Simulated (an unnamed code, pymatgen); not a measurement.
## Mg₃As: diffraction from a script

Wanted: positions, intensities and indices of the lines of Mg3As. A made-up structure: cell and coordinates come from a r2SCAN relaxation of a made-up starting structure.

Library: pymatgen 2026.9.24; kinematic powder X-ray diffraction, neutral independent atoms without anomalous dispersion, Lorentz-polarisation factor of an unpolarised beam without monochromator. For the neutron runs: kinematic powder neutron diffraction, constant wavelength, bound coherent scattering lengths of natural elements, Lorentz factor 1/(sin² θ cos θ), nuclear scattering alone.

## Run 1: Cu Kα1 X-rays, λ = 1.54056 Å

POSCAR:

```
sample
1.0
    4.3137831100     0.0000000000     0.0000000000
    0.0000000000     4.3137831100     0.0000000000
    0.0000000000     0.0000000000     4.3137831100
As Mg
1 3
Direct
0.00000000 0.00000000 0.00000000
0.00000000 0.50000000 0.50000000
0.50000000 0.00000000 0.50000000
0.50000000 0.50000000 0.00000000
```

Contents of run.py:

```python
from pymatgen.analysis.diffraction.xrd import XRDCalculator
from pymatgen.core import Structure

s = Structure.from_file("POSCAR")
print(s.composition.formula, "|", len(s), "sites | density %.3f g/cm^3" % s.density)
calc = XRDCalculator(wavelength="CuKa1", debye_waller_factors={"As": 0.25, "Mg": 0.45})
pat = calc.get_pattern(s, two_theta_range=(10, 90))
print("2theta      d       I   hkl x multiplicity")
for tt, d, i, hkls in zip(pat.x, pat.d_hkls, pat.y, pat.hkls):
    if i >= 1:
        print("%7.3f %7.4f %7.2f  " % (tt, d, i) + " ".join("(" + " ".join(map(str, h["hkl"])) + ")x%d" % h["multiplicity"] for h in hkls))
```

```console
$ python run.py
```

```text
Mg3 As1 | 4 sites | density 3.058 g/cm^3
2theta      d       I   hkl x multiplicity
 20.572  4.3138   35.53  (1 0 0)x6
 29.254  3.0503   29.73  (1 1 0)x12
 36.032  2.4906  100.00  (1 1 1)x8
 41.847  2.1569   48.43  (2 0 0)x6
 47.066  1.9292   15.77  (2 1 0)x24
 51.875  1.7611   11.77  (2 1 1)x24
 60.669  1.5252   30.02  (2 2 0)x12
 64.781  1.4379    7.46  (3 0 0)x6 (2 2 1)x24
 68.758  1.3641    5.00  (3 1 0)x24
 72.630  1.3007   33.47  (3 1 1)x24
 76.422  1.2453    9.52  (2 2 2)x8
 80.154  1.1964    3.31  (3 2 0)x24
 83.844  1.1529    5.96  (3 2 1)x48
```

It took 1.7 s on 4 threads of Intel(R) Xeon(R) Platinum 8488C (Sapphire Rapids), with other jobs on the host, peak memory 0.18 GiB.

13 lines are printed; the strongest is 111 at 36.03° (d = 2.491 Å).

## Run 2: neutrons of λ = 1.909 Å

Contents of run.py:

```python
from pymatgen.analysis.diffraction.neutron import NDCalculator
from pymatgen.core import Lattice, Structure

s = Structure.from_spacegroup(
    "Pm-3m", Lattice.cubic(4.31378),
    ["As", "Mg"],
    [[0, 0, 0],
     [0, 0.5, 0.5]], tol=1e-3)
print(s.composition.formula, "|", len(s), "sites | density %.3f g/cm^3" % s.density)
calc = NDCalculator(wavelength=1.909)
pat = calc.get_pattern(s, two_theta_range=(0, 90))
from math import pi
print("  2theta        Q        d        I  hkl")
for tt, d, i, hkls in zip(pat.x, pat.d_hkls, pat.y, pat.hkls):
    if i >= 0.1:
        print(f"{tt:8.3f} {2 * pi / d:8.4f} {d:8.4f} {i:8.2f}  " + " ".join("(" + " ".join(map(str, h["hkl"])) + ")x%d" % h["multiplicity"] for h in hkls))
```

```console
$ python run.py
```

```text
Mg3 As1 | 4 sites | density 3.058 g/cm^3
  2theta        Q        d        I  hkl
  25.567   1.4565   4.3138     0.60  (1 0 0)x6
  36.471   2.0599   3.0503     0.62  (1 1 0)x12
  45.070   2.5228   2.4906   100.00  (1 1 1)x8
  52.532   2.9131   2.1569    57.94  (2 0 0)x6
  59.309   3.2569   1.9292     0.54  (2 1 0)x24
  65.639   3.5678   1.7611     0.46  (2 1 1)x24
  77.488   4.1197   1.5252    66.61  (2 2 0)x12
  83.181   4.3696   1.4379     0.43  (3 0 0)x6 (2 2 1)x24
  88.807   4.6060   1.3641     0.33  (3 1 0)x24
```

Time and hardware: 1.7 s on 4 threads of Intel(R) Xeon(R) Platinum 8488C (Sapphire Rapids), with other jobs on the host, peak memory 0.18 GiB.

9 lines are printed; the strongest is 111 at 45.07° (d = 2.491 Å).

## Run 3: Cu Kβ1 X-rays, λ = 1.39222 Å

Contents of run.py:

```python
from pymatgen.analysis.diffraction.xrd import XRDCalculator
from pymatgen.core import Lattice, Structure

s = Structure.from_spacegroup(
    "Pm-3m", Lattice.cubic(4.31378),
    ["As", "Mg"],
    [[0, 0, 0],
     [0, 0.5, 0.5]], tol=1e-3)
print(s.composition.formula, "|", len(s), "sites | density %.3f g/cm^3" % s.density)
calc = XRDCalculator(wavelength="CuKb1")
pat = calc.get_pattern(s, two_theta_range=(0, 80))
rows = sorted(zip(pat.y, pat.x, pat.d_hkls, pat.hkls), key=lambda r: -r[0])[:25]
print("the strongest lines\n     I   2theta       d  hkl")
for i, tt, d, hkls in rows:
    print("%6.1f %8.3f %7.4f  " % (i, tt, d) + " ".join("(" + " ".join(map(str, h["hkl"])) + ")x%d" % h["multiplicity"] for h in hkls))
```

```console
$ python run.py
```

```text
Mg3 As1 | 4 sites | density 3.058 g/cm^3
the strongest lines
     I   2theta       d  hkl
 100.0   32.461  2.4906  (1 1 1)x8
  49.2   37.657  2.1569  (2 0 0)x6
  36.4   64.715  1.3007  (3 1 1)x24
  34.1   18.573  4.3138  (1 0 0)x6
  32.2   54.313  1.5252  (2 2 0)x12
  28.9   26.383  3.0503  (1 1 0)x12
  15.9   42.303  1.9292  (2 1 0)x24
  11.9   46.566  1.7611  (2 1 1)x24
  10.3   67.973  1.2453  (2 2 2)x8
   7.7   57.908  1.4379  (3 0 0)x6 (2 2 1)x24
   6.0   74.283  1.1529  (3 2 1)x48
   5.2   61.367  1.3641  (3 1 0)x24
   3.3   71.158  1.1964  (3 2 0)x24
```

Run time: 1.4 s on 4 threads of Intel(R) Xeon(R) Platinum 8488C (Sapphire Rapids), with other jobs on the host, peak memory 0.18 GiB.

13 lines are printed; the strongest is 111 at 32.46° (d = 2.491 Å).

**Reading.** The cell of run 1 is cubic, Pm-3m. In the true structure no condition holds for general hkl: the lattice is primitive. The space group sets no further condition on zones or rows. Absences alone leave P23, Pm-3, P432, P-43m and Pm-3m; intensities must choose among them.

[Logs are printed without paths, hosts, clocks, repeated set-up lines and the standing remarks that a program may print on its own settings, such as how far it seeks lower states.]

[A formula made up here can match a known compound.]
